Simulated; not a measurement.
# A vacancy of O at several sites of a frame of glassy nearly rigid 91GeO2-6Al2O3-3Sc2O3 (mol %) from 2500 K (102 atoms), part 2 of 3

At which site of a frame of glassy nearly rigid 91GeO2-6Al2O3-3Sc2O3 (mol %) from 2500 K (102 atoms) does a vacancy of O cost least, and what about the site decides it?

Kohn-Sham DFT, PBE, PAW (set soft_2), plane waves.

The cell: 29 Ge, 4 Al, 2 Sc and 67 O. The network of bonds at the start is that of the classical potential that made the cell. The Brillouin zone is sampled at Γ only, in a cell whose shortest periodic width is 12 Å.

So far. Step 2 (Single point at the start): The r.m.s. force at the start is 2.7 eV/Å. Step 3 (Relaxation): The relaxation converged after 17 steps, 37.5 eV below its start, with a largest force component of 0.036 eV/Å.

## Step 4: Single point at the relaxed geometry

The electronic structure is read at the final geometry, in a run of its own.

input.yaml

```yaml
crystal:
  lattice:
    - [11.5695, 0.0, 0.0]
    - [0.0, 11.5695, 0.0]
    - [0.0, 0.0, 11.5695]
  atoms:
    - { symbol: Ge, position: [0.07995, 0.64682, 0.9258] }
    - { symbol: Ge, position: [0.89665, 0.50953, 0.10144] }
    - { symbol: Ge, position: [0.72974, 0.37486, 0.59522] }
    - { symbol: Ge, position: [0.51896, 0.23213, 0.03416] }
    - { symbol: Ge, position: [0.80804, 0.54087, 0.37483] }
    - { symbol: Ge, position: [0.67536, 0.0926, 0.20691] }
    [... 90 atom lines left out ...]
    - { symbol: O, position: [0.94136, 0.14321, 0.02655] }
    - { symbol: O, position: [0.70168, 0.7447, 0.00657] }
    - { symbol: O, position: [0.53081, 0.62357, 0.63345] }
    - { symbol: O, position: [0.41745, 0.53953, 0.28402] }
    - { symbol: O, position: [0.93567, 0.84774, 0.62196] }
    - { symbol: O, position: [0.57244, 0.9194, 0.83282] }
kpoints:
  mp_grid: { grid: [1, 1, 1] }
hamiltonian:
  xc: pbe
scf:
  occupations: { method: gaussian, width: 0.025 }
output:
  forces: true
  stress: true
  populations: intrinsic
  dos:
    method: { smearing: { sigma: 0.1 } }
    de: 0.1
    projected: { site_lists: { Al: [Al], Ge: [Ge], O: [O], Sc: [Sc] } }
  eigenvalues: true
  write_density: true
  write_potential: true
  volumetric_format: npy
  elf: true
```

Launch:

```console
$ dft run input.yaml --threads 4 --pin off --max-ram 15872MiB --backend cpu --events-out ev --progress --plain --runs-dir out
```

Numbers of over 12 decimals in the logs are rounded to 6 here.

The log of the run:

```text
[...]
Crystal: 102 atoms, lattice volume = 1548.616 Å³
Basis set: ecut = 420 eV, 30215 PW (Γ), exchange–correlation on 160×160×160 points (8 copies of the dense FFT grid, shifted against one another)
Bands: 523, of which v1, the nominal top of the filled ones, is band 421 counted from 1 (420 counted from 0)
Symmetry: 1 space group operations
[...]
k-points: 1
[...]
SCF iter   1: F=—  HF=-169004.138206 eV  |F-HF|=—  |Δ(HF+E_count)|=         —  Δρ=2.47e-3  dr2=1.02e-1  ethr=1.77e-3  ⟨swp⟩=6.0  Hψ=2046  notcnv=0  defer=69
[...]
SCF iter   9: F=-169004.140516 eV  HF=-169004.140516 eV  |F-HF|=9.08e-9  |Δ(HF+E_count)|=   7.33e-8  Δρ=2.19e-6  dr2=7.38e-8  ethr=1.19e-11  ⟨swp⟩=14.0  Hψ=4041  notcnv=0
SCF 1 converged in 9 iterations: F = -169004.140516 eV  dr2 = 7.38e-8
[...]
WARN: The input density's exchange-correlation potential varies sharply where the density is thin. Do not read a vacuum level from v_tot or v_xc, or from such a field of the output density. On a cell that repeats whose density bears no net charge and no dipole along the vacuum's axis use v_es (v_loc + v_h of the components); [...]
SCF converged after 9 iterations
Free energy (F): -169004.140516 eV
[...]
Internal energy: -169004.140516 eV  (E = F + TS)
E sigma→0 (E₀):  -169004.140516 eV
Fermi energy:    4.462739 eV
[...]
--- Forces (eV/Å), atoms counted from 1 ---
  atom   1  Ge    -0.00777915    -0.01060305     0.00012126
  atom   2  Ge    -0.00573584     0.00173533     0.01048609
  atom   3  Ge     0.02719682    -0.00342939    -0.00311232
  atom   4  Ge    -0.01064437    -0.00075472     0.02746507
  atom   5  Ge    -0.01009715     0.00648928    -0.02305106
  atom   6  Ge    -0.00942036    -0.01110096     0.00048425
  atom   7  Ge     0.02007107     0.00110061     0.00059398
  atom   8  Ge     0.00768928     0.00985524    -0.00000039
  atom   9  Ge     0.00615431    -0.00258639    -0.00347774
  atom  10  Ge    -0.00469547     0.00086173    -0.00132464
  atom  11  Ge    -0.01301121     0.01028821    -0.01343600
  atom  12  Ge     0.01111956    -0.00743595     0.01163656
  atom  13  Ge     0.00255125     0.00110267     0.00255150
  atom  14  Ge     0.00550816     0.00594758    -0.00890829
[...]
atom 101  O      0.00257347     0.00681148     0.00258183
  atom 102  O     -0.00735332     0.00268042    -0.00332203
  max |Σ_I F_I| component: 8.34e-5 eV/Å
--- Stress (GPa, compression-positive) ---
       -2.176412      -0.433929      -1.117131
       -0.433930      -2.080756      -1.277138
       -1.117132      -1.277140      -0.845592
  P = ⅓ Tr σ = -1.7009 GPa (-17.009 kbar)
--- Band table (eV) ---
[...]
--- intrinsic populations: 102 sites ---
  site symbol       q [e]
     0     Ge     12.4233
     1     Ge     12.4164
     2     Ge     12.4948
[...]
101      O      6.7781
  spilling = -0.000000 (of n_electrons = 842.000000)
```

Wall time 15 s (4 threads of Intel Xeon 6975P-C (Granite Rapids), shared host); peak memory 2.4 GiB; 58 s of CPU time.

The program notes that the exchange-correlation potential is rough where the density is thin.

The run gave:

```yaml
free_energy: -169004.1405 eV
free_energy_per_atom: -1656.9033 eV/atom
scf_cycles: 9
pressure: -1.701 GPa
r_m_s_force_component: 0.00825 eV/Å
longest_force: 0.04024 eV/Å
fermi_energy: 4.463 eV
spacing_of_highest_filled_and_lowest_empty_level: 2.074 eV
```

Intrinsic-atomic-orbital charges by element and coordination:

```csv
element,coordination,atoms,mean charge (e),spread,least,most
Al,all,4,1.34,0.0094,1.33,1.35
Ge,all,29,1.56,0.0237,1.51,1.59
Ge,4,26,1.56,0.0194,1.52,1.59
Ge,5,3,1.51,0.0076,1.51,1.52
O,all,67,-0.794,0.0351,-0.875,-0.703
O,2,56,-0.795,0.0351,-0.875,-0.703
O,3,11,-0.793,0.0354,-0.864,-0.746
Sc,all,2,1.34,0.0152,1.32,1.35
```

States in the cell by windows of 1 eV, zero at the Fermi level; the larger projections on atomic orbitals stand beside the total:

```csv
from (eV),to (eV),total,O p,Ge p,Ge s,O s
-18,-17,36.8,0.3,4.4,0.3,29.1
-17,-16,0.2,0.0,0.0,0.0,0.2
-16,-11,0.0,0.0,0.0,0.0,0.0
-11,-10,9.8,5.4,0.3,3.5,0.5
-10,-9,16.3,9.2,0.7,5.1,1.0
-9,-8,15.8,9.2,1.1,3.9,1.2
-8,-7,15.7,10.0,1.6,2.5,1.0
-7,-6,34.1,25.0,6.9,0.5,0.5
-6,-5,44.4,33.5,7.9,0.5,1.0
-5,-4,40.8,32.7,4.2,0.4,1.7
-4,-3,71.4,63.6,3.4,0.3,1.8
-3,-2,108.8,103.4,1.7,0.2,1.0
-2,-1,44.4,42.9,0.4,0.1,0.2
-1,0,0.4,0.4,0.0,0.0,0.0
0,1,0.9,0.2,0.0,0.4,0.2
1,2,1.1,0.2,0.0,0.5,0.2
2,3,14.2,3.3,1.3,5.1,1.8
3,4,27.2,5.6,2.8,6.8,2.5
4,5,23.7,5.4,3.8,5.9,2.3
```

Between -26 and -18 eV lie 387 more states.

The levels nearest the highest filled one (over half full), pooled over k-points and spins:

```csv
level less the highest filled one (eV),occupation
-0.487,2
-0.431,2
-0.309,2
-0.242,2
-0.200,2
0,2
2.07,0
3.36,0
3.40,0
3.48,0
3.53,0
3.81,0
```

Valence density in the ab plane at fractional z = 0.365, with atoms of Ge and Al and Sc and O within 0.2 Å of it. It is the smooth field of the valence electrons, not physical close to the nuclei.

Values in e/Å³, 13 rows by 16 columns, each cell a mean:
```
 3  0  0  0  0  0  0  0  0  0  0  0  0  0  0  4
 0  0  0  0  1  3  1  0  0  0  0  0  1  0  0  1
 1  0  0  0  0  1  0  0  0  1  9  2  0  0  0  2
 1  0  0  0  0  0  0  0  0  0  1  1  0  0  0  2
 0  0  2  2  0  0  0  0  0  0  0  1  0  0  0  0
 0  0  3  3  0  0  0  0  0  0  0  0  7  9  0  0
 0  0  0  0  0  0  0  0  1  1  0  0  3  4  0  0
 0  0  0  1  1  0  0  0  3  2  0  1  1  0  0  0
 0  0  0  1  0  0  0  1  1  0  0  0  0  0  0  0
 0  0  1  5  0  0  0  1  1  0  0  0  0  0  0  0
 0  0  1  3  1  1  1 16  2  0  0  0  0  0  2  3
 0  0  0  0  1  2  1  6  1  0  0  0  0  0  3  4
 1  0  0  0  0  0  0  0  0  0  0  0  0  0  0  1
```
Columns run along a (11.6 Å), rows up along b (11.6 Å). Atoms in or near the plane, at fractional coordinates: Ge at (0.81, 0.54), Ge at (0.46, 0.16), Al at (0.29, 0.50), Sc at (0.94, 0.14), O at (0.18, 0.60), O at (0.98, 0.96).

ELF in the ab plane at fractional z = 0.365, with atoms of Ge and Al and Sc and O within 0.2 Å of it. It is the smooth field of the valence electrons, not physical close to the nuclei.

Values, 13 rows by 16 columns, each cell a mean:
```
0.77 0.49 0.03 0.09 0.41 0.55 0.32 0.04 0.08 0.08 0.03 0.26 0.45 0.14 0.44 0.66
0.33 0.11 0.01 0.19 0.75 0.76 0.59 0.11 0.18 0.16 0.16 0.39 0.69 0.32 0.16 0.34
0.66 0.16 0.02 0.05 0.35 0.53 0.33 0.12 0.26 0.23 0.08 0.19 0.26 0.09 0.34 0.69
0.64 0.16 0.13 0.15 0.03 0.05 0.05 0.03 0.08 0.14 0.24 0.37 0.20 0.04 0.50 0.77
0.21 0.31 0.70 0.76 0.32 0.04 0.11 0.11 0.02 0.15 0.65 0.75 0.43 0.15 0.10 0.21
0.24 0.40 0.72 0.75 0.36 0.16 0.42 0.40 0.07 0.07 0.35 0.38 0.16 0.12 0.34 0.49
0.31 0.08 0.30 0.31 0.05 0.06 0.22 0.17 0.47 0.39 0.15 0.42 0.30 0.17 0.42 0.71
0.08 0.03 0.33 0.69 0.63 0.15 0.06 0.17 0.60 0.58 0.35 0.80 0.73 0.24 0.10 0.25
0.01 0.04 0.32 0.63 0.58 0.13 0.29 0.71 0.60 0.25 0.14 0.54 0.49 0.12 0.01 0.00
0.04 0.10 0.19 0.15 0.24 0.11 0.25 0.62 0.66 0.33 0.02 0.02 0.06 0.05 0.04 0.04
0.14 0.09 0.19 0.20 0.56 0.63 0.28 0.09 0.21 0.11 0.02 0.20 0.57 0.30 0.51 0.57
0.19 0.03 0.06 0.27 0.78 0.78 0.33 0.13 0.30 0.31 0.08 0.22 0.66 0.38 0.52 0.55
0.62 0.27 0.01 0.07 0.28 0.25 0.07 0.12 0.49 0.53 0.12 0.03 0.13 0.09 0.23 0.56
```
Columns run along a (11.6 Å), rows up along b (11.6 Å). Atoms in or near the plane, at fractional coordinates: Ge at (0.81, 0.54), Ge at (0.46, 0.16), Al at (0.29, 0.50), Sc at (0.94, 0.14), O at (0.18, 0.60), O at (0.98, 0.96).

Filled and empty levels are parted by 2.07 eV (at Γ alone); a semilocal functional tends to put such gaps too low. In a disordered cell it changes from sample to sample, and tail or defect levels can set it. Mean intrinsic-atomic-orbital charges: Al +1.34, Ge +1.56, O -0.79, Sc +1.34 e. The largest share in the top eV of filled states is O p (97 % of the projected weight), and in the lowest eV of empty states Ge s (49 % of the projected weight).

## Step 5: Vacancy of O, site O71

The site has 2 bonded neighbours (Ge2) at 1.83 Å on average, by cutoffs that count no bonds between two metal atoms or like ions. The change is made in the relaxed cell and the atoms are relaxed again, with spin allowed.

input.yaml

```yaml
crystal:
  lattice:
    - [11.5695, 0.0, 0.0]
    - [0.0, 11.5695, 0.0]
    - [0.0, 0.0, 11.5695]
  atoms:
    [... atom lines 1 to 67 left out ...]
    - { symbol: O, position: [0.98427, 0.96474, 0.35268] }
    - { symbol: O, position: [0.29069, 0.51022, 0.07363] }
    - { symbol: O, position: [0.31181, 0.1306, 0.32998] }
    - { symbol: O, position: [0.27464, 0.94061, 0.07675] }
    - { symbol: O, position: [0.34506, 0.95163, 0.56191] }
    - { symbol: O, position: [0.32425, 0.95783, 0.82935] }
    - { symbol: O, position: [0.62127, 0.55371, 0.8411] }
    [... atom lines 75 to 101 left out ...]
magnetization:
  spin_polarized: true
kpoints:
  mp_grid: { grid: [1, 1, 1] }
hamiltonian:
  xc: pbe
scf:
  occupations: { method: fermi_dirac, width: 0.025 }
  lower_state_search: "off"
output:
  forces: true
  eigenvalues: true
relax:
  f_tol: 0.05
  max_steps: 90
```

The log of the run:

```text
[...]
Crystal: 101 atoms, lattice volume = 1548.616 Å³
Basis set: ecut = 420 eV, 30215 PW (Γ), exchange–correlation on 160×160×160 points (8 copies of the dense FFT grid, shifted against one another)
Bands: 520, of which v1, the nominal top of the filled ones, is band 418 counted from 1 (417 counted from 0)
Symmetry: 1 space group operations
[...]
k-points: 1
[...]
Starting moments: Σ|m| = 1.2 μB on 2 of 101 sites
[...]
SCF iter   1: F=—  HF=-168464.975592 eV  |F-HF|=—  |Δ(HF+E_count)|=         —  Δρ=4.70e-2 (↑4.43e-2 ↓4.70e-2)  dr2=9.81e1  dr2_m=1.48e0  M=0.000 μB ∫|m|=0.099 μB  β_m=0.30  ethr=3.10e-3  ⟨swp⟩=6.0  Hψ=4057  notcnv=0  defer=78
[...]
spin=Collinear: Resta preconditioning applied to the charge; magnetization (m = ρ↑ − ρ↓) channel mixes plain (no charge-response kernel on spin).
SCF iter   2: F=—  HF=-168444.161376 eV  |F-HF|=—  |Δ(HF+E_count)|=    2.08e1  Δρ=2.86e-2 (↑2.66e-2 ↓2.86e-2)  dr2=3.13e1  dr2_m=7.28e-1  M=0.000 μB ∫|m|=0.078 μB  β_m=0.30  ethr=3.10e-3  ⟨swp⟩=2.0  Hψ=1618  notcnv=0  defer=188
[...]
SCF iter   6: F=—  HF=-168436.155543 eV  |F-HF|=—  |Δ(HF+E_count)|=   7.36e-2  Δρ=2.00e-3 (↑2.00e-3 ↓1.85e-3)  dr2=2.37e-2  dr2_m=4.37e-2  M=0.000 μB ∫|m|=0.027 μB  β_m=0.30  ethr=1.34e-5  ⟨swp⟩=4.0  Hψ=1704  notcnv=0  defer=192
[...]
spin-set hold released at iteration 6 (site moments contracting): the magnetisation degrees of freedom join the quasi-Newton model from the next iteration; the mixer history was flushed
SCF iter   7: F=—  HF=-168436.166958 eV  |F-HF|=—  |Δ(HF+E_count)|=   1.14e-2  Δρ=1.43e-3 (↑1.43e-3 ↓1.30e-3)  dr2=1.41e-2  dr2_m=2.17e-2  M=0.000 μB ∫|m|=0.021 μB  β_m=0.65  ethr=2.84e-6  ⟨swp⟩=1.0  Hψ=1040  notcnv=0  defer=192
[...]
SCF iter  11: F=-168436.188770 eV  HF=-168436.188779 eV  |F-HF|=9.73e-6  |Δ(HF+E_count)|=   8.49e-5  Δρ=1.81e-5 (↑1.81e-5 ↓1.77e-5)  dr2=2.10e-5  dr2_m=1.69e-8  M=0.000 μB ∫|m|=0.000 μB  ethr=7.48e-9  ⟨swp⟩=10.0  Hψ=5321  notcnv=0
WARN: the starting moments were not kept: the SCF closed with an absolute magnetisation of 2.7e-4 μB, where they sum to 1.2 μB in size (2 sites). That is at most 0.1 of that sum. Measured as dr2_m measures the in/out step, that magnetisation stands 5.2e-9 eV from none, [...]
SCF 1 converged in 11 iterations: F = -168436.188770 eV  dr2 = 2.10e-5
[...]
relax step   1: F+E_penalty+E_count = -168436.18876970 eV  Δ(F+E_penalty+E_count) = +0.000e0 eV  max|allowed force component| = 1.572e0 eV/Å  Δτ_max = 0.0000 Å  (11 SCF iters, dr2 threshold 6.25e-5 eV, accepted)
[... from here on, the SCF cycles and remarks between the steps are left out ...]
relax step   2: F+E_penalty+E_count = -168436.59938278 eV  Δ(F+E_penalty+E_count) = -4.106e-1 eV  max|allowed force component| = 9.236e-1 eV/Å  Δτ_max = 0.1946 Å  (7 SCF iters, dr2 threshold 1.00e-4 eV, accepted)
relax step   3: F+E_penalty+E_count = -168436.87353380 eV  Δ(F+E_penalty+E_count) = -2.742e-1 eV  max|allowed force component| = 7.210e-1 eV/Å  Δτ_max = 0.1727 Å  (7 SCF iters, dr2 threshold 5.33e-5 eV, accepted)
relax step   4: F+E_penalty+E_count = -168437.06788648 eV  Δ(F+E_penalty+E_count) = -1.944e-1 eV  max|allowed force component| = 5.575e-1 eV/Å  Δτ_max = 0.2000 Å  (7 SCF iters, dr2 threshold 1.00e-4 eV, accepted)
relax step   5: F+E_penalty+E_count = -168437.23177683 eV  Δ(F+E_penalty+E_count) = -1.639e-1 eV  max|allowed force component| = 3.940e-1 eV/Å  Δτ_max = 0.1303 Å  (7 SCF iters, dr2 threshold 1.00e-4 eV, accepted)
relax step   6: F+E_penalty+E_count = -168437.33511325 eV  Δ(F+E_penalty+E_count) = -1.033e-1 eV  max|allowed force component| = 2.320e-1 eV/Å  Δτ_max = 0.1015 Å  (7 SCF iters, dr2 threshold 7.75e-5 eV, accepted)
relax step   7: F+E_penalty+E_count = -168437.45617684 eV  Δ(F+E_penalty+E_count) = -1.211e-1 eV  max|allowed force component| = 3.513e-1 eV/Å  Δτ_max = 0.2000 Å  (8 SCF iters, dr2 threshold 1.87e-5 eV, accepted)
relax step   8: F+E_penalty+E_count = -168437.54438769 eV  Δ(F+E_penalty+E_count) = -8.821e-2 eV  max|allowed force component| = 3.717e-1 eV/Å  Δτ_max = 0.1965 Å  (7 SCF iters, dr2 threshold 4.28e-5 eV, accepted)
relax step   9: F+E_penalty+E_count = -168437.61842444 eV  Δ(F+E_penalty+E_count) = -7.404e-2 eV  max|allowed force component| = 4.343e-1 eV/Å  Δτ_max = 0.1928 Å  (7 SCF iters, dr2 threshold 1.00e-4 eV, accepted)
relax step  10: F+E_penalty+E_count = -168437.74622856 eV  Δ(F+E_penalty+E_count) = -1.278e-1 eV  max|allowed force component| = 4.997e-1 eV/Å  Δτ_max = 0.2000 Å  (7 SCF iters, dr2 threshold 1.00e-4 eV, accepted)
relax step  11: F+E_penalty+E_count = -168437.80335248 eV  Δ(F+E_penalty+E_count) = -5.712e-2 eV  max|allowed force component| = 2.769e-1 eV/Å  Δτ_max = 0.2000 Å  (6 SCF iters, dr2 threshold 1.00e-4 eV, accepted)
relax step  12: F+E_penalty+E_count = -168437.82930054 eV  Δ(F+E_penalty+E_count) = -2.595e-2 eV  max|allowed force component| = 2.569e-1 eV/Å  Δτ_max = 0.0558 Å  (6 SCF iters, dr2 threshold 2.35e-5 eV, accepted)
relax step  13: F+E_penalty+E_count = -168437.84370261 eV  Δ(F+E_penalty+E_count) = -1.440e-2 eV  max|allowed force component| = 7.189e-2 eV/Å  Δτ_max = 0.0434 Å  (6 SCF iters, dr2 threshold 2.03e-5 eV, accepted)
relax step  14: F+E_penalty+E_count = -168437.84730519 eV  Δ(F+E_penalty+E_count) = -3.603e-3 eV  max|allowed force component| = 9.392e-2 eV/Å  Δτ_max = 0.0326 Å  (9 SCF iters, accepted)
relax step  15: F+E_penalty+E_count = -168437.85325010 eV  Δ(F+E_penalty+E_count) = -5.945e-3 eV  max|allowed force component| = 4.432e-2 eV/Å  Δτ_max = 0.0386 Å  (9 SCF iters, accepted)
SCF converged after 9 iterations
Magnetization: 0.0000 μB (418.0000 up, 418.0000 down)
Absolute magnetization: 0.0000 μB (∫|ρ↑−ρ↓|, with the PAW one-centre terms)
[...]
Per-site moments (μB) at R_I (Å): [(1.3906978324070023e-10, 0.717972), (1.2360469611944854e-10, 0.727051), (1.3778734982452325e-8, 0.718258), (1.0082958320617495e-9, 0.722682), (7.486371865303158e-10, 0.712818), [...]
Free energy (F): -168437.853250 eV
[...]
Internal energy: -168437.853250 eV  (E = F + TS)
E sigma→0 (E₀):  -168437.853250 eV
Fermi energy:    4.813231 eV
[...]
Σ components = -168437.853250   (vs F -168437.853250, Δ=0.00e0)
--- Forces (eV/Å), atoms counted from 1 ---
  atom   1  Ge    -0.00224745     0.00085865     0.00307815
  atom   2  Ge     0.01062142    -0.00915873     0.00547065
  atom   3  Ge     0.01678485    -0.01473685    -0.02840711
  atom   4  Ge     0.00197657    -0.04431628     0.01505486
[...]
atom 101  O      0.01158901    -0.00476341    -0.00606801
  max |Σ_I F_I| component: 7.12e-5 eV/Å
--- Band table (eV) ---
[...]
--- Relaxed structure (15 steps of the walk, 15 accepted, 0 SCFs on fresh bases) ---
  F+E_penalty+E_count = -168437.85325010 eV   max|allowed force component| = 4.432e-2 eV/Å
  atoms:
    - { symbol: Ge, position: [0.082948, 0.646948, 0.924259] }
    - { symbol: Ge, position: [0.899677, 0.514610, 0.101076] }
    - { symbol: Ge, position: [0.703853, 0.359047, 0.658922] }
    - { symbol: Ge, position: [0.515638, 0.234118, 0.031432] }
[...]
- { symbol: O, position: [0.574952, 0.910739, 0.824288] }
```

The job ended after 5.3 min (4 threads; peak memory 4.1 GiB).

The program notes that starting moments were not kept.

The relaxation converged after 15 steps, 1.66 eV below its start, with a largest force component of 0.044 eV/Å.

The surroundings of the place of the removed atom, after relaxation: 13 atoms, nearest first, with positions taken from that point. Atoms keep their numbers of the cell before the removal, where the removed atom was number 71.

```csv
atom,x,y,z,distance (Å),bonds
Ge11,0.68,0.60,1.10,1.42,3
O79,1.22,-0.51,-1.81,2.24,3
O44,2.20,-0.53,0.85,2.42,2
O83,-1.91,-0.13,1.59,2.49,2
Ge15,0.14,-1.97,-1.58,2.53,4
O80,0.01,-2.65,0.03,2.65,2
O86,-1.48,-1.32,-1.96,2.78,2
Ge3,2.74,-0.08,-0.75,2.84,4
O46,0.54,0.08,2.85,2.90,2
O66,-2.03,2.27,-0.10,3.05,2
Ge19,-2.94,0.90,0.56,3.13,4
O61,-1.04,1.36,-2.64,3.15,3
Ge25,-0.95,2.69,-1.44,3.20,4
```

The column of bonds counts only the pairs O-Ge within 2.27 Å, O-Al within 2.43 Å, O-Sc within 2.76 Å; other neighbours, such as metal atoms beside each other in a compound, aren't counted, and periodic images can show an atom twice.

The largest move is 0.82 Å, by O44.

## Step 6: Vacancy of O, site O43

The site has 3 bonded neighbours (ScGe2) at 2.05 Å on average. 

Input and log are left out; they have the form of those shown for this kind of step.

It took 2.6 min on 4 threads of Intel Xeon 6975P-C (Granite Rapids), shared host; peak memory 4.1 GiB.

The relaxation converged after 7 steps, 0.601 eV below its start, with a largest force component of 0.046 eV/Å.

## Step 7: Vacancy of O, site O42

The site has 2 bonded neighbours (Ge2) at 1.78 Å on average. 

Input and log are left out; they have the form of those shown for this kind of step.

It took 2.5 min on 4 threads of Intel Xeon 6975P-C (Granite Rapids), shared host; peak memory 4.1 GiB.

The relaxation converged after 7 steps, 0.505 eV below its start, with a largest force component of 0.019 eV/Å.

The surroundings of the place of the removed atom, after relaxation: 10 atoms, nearest first, with positions taken from that point. Atoms keep their numbers of the cell before the removal, where the removed atom was number 42.

```csv
atom,x,y,z,distance (Å),bonds
Ge28,0.32,-1.46,0.32,1.53,4
Ge6,-0.29,1.03,1.10,1.53,4
O65,-0.64,2.45,0.06,2.53,2
O38,2.02,-1.67,0.69,2.71,2
O89,1.36,-0.30,-2.37,2.75,2
O98,-0.10,-2.57,-1.13,2.80,2
O36,-0.77,-2.23,1.54,2.81,2
O37,1.09,1.63,2.05,2.84,2
O57,-1.82,0.82,2.04,2.85,2
O76,-2.62,1.29,-1.54,3.30,2
```

The column of bonds counts only the pairs O-Ge within 2.27 Å, O-Al within 2.38 Å, O-Sc within 2.76 Å, Ge-Ge within 2.71 Å; other neighbours, such as metal atoms beside each other in a compound, aren't counted, and periodic images can show an atom twice.

The largest move is 0.34 Å, by O65.

(Part 2 of 3 ends here.)

[Logs are printed without paths, hosts, clocks, repeated set-up lines and the standing remarks that a program may print on its own settings, such as how far it seeks lower states.]

[Hosts, paths, dates, database ids (printed as entryN), source tags and the programs' standing remarks are cut or masked in the printed files.]
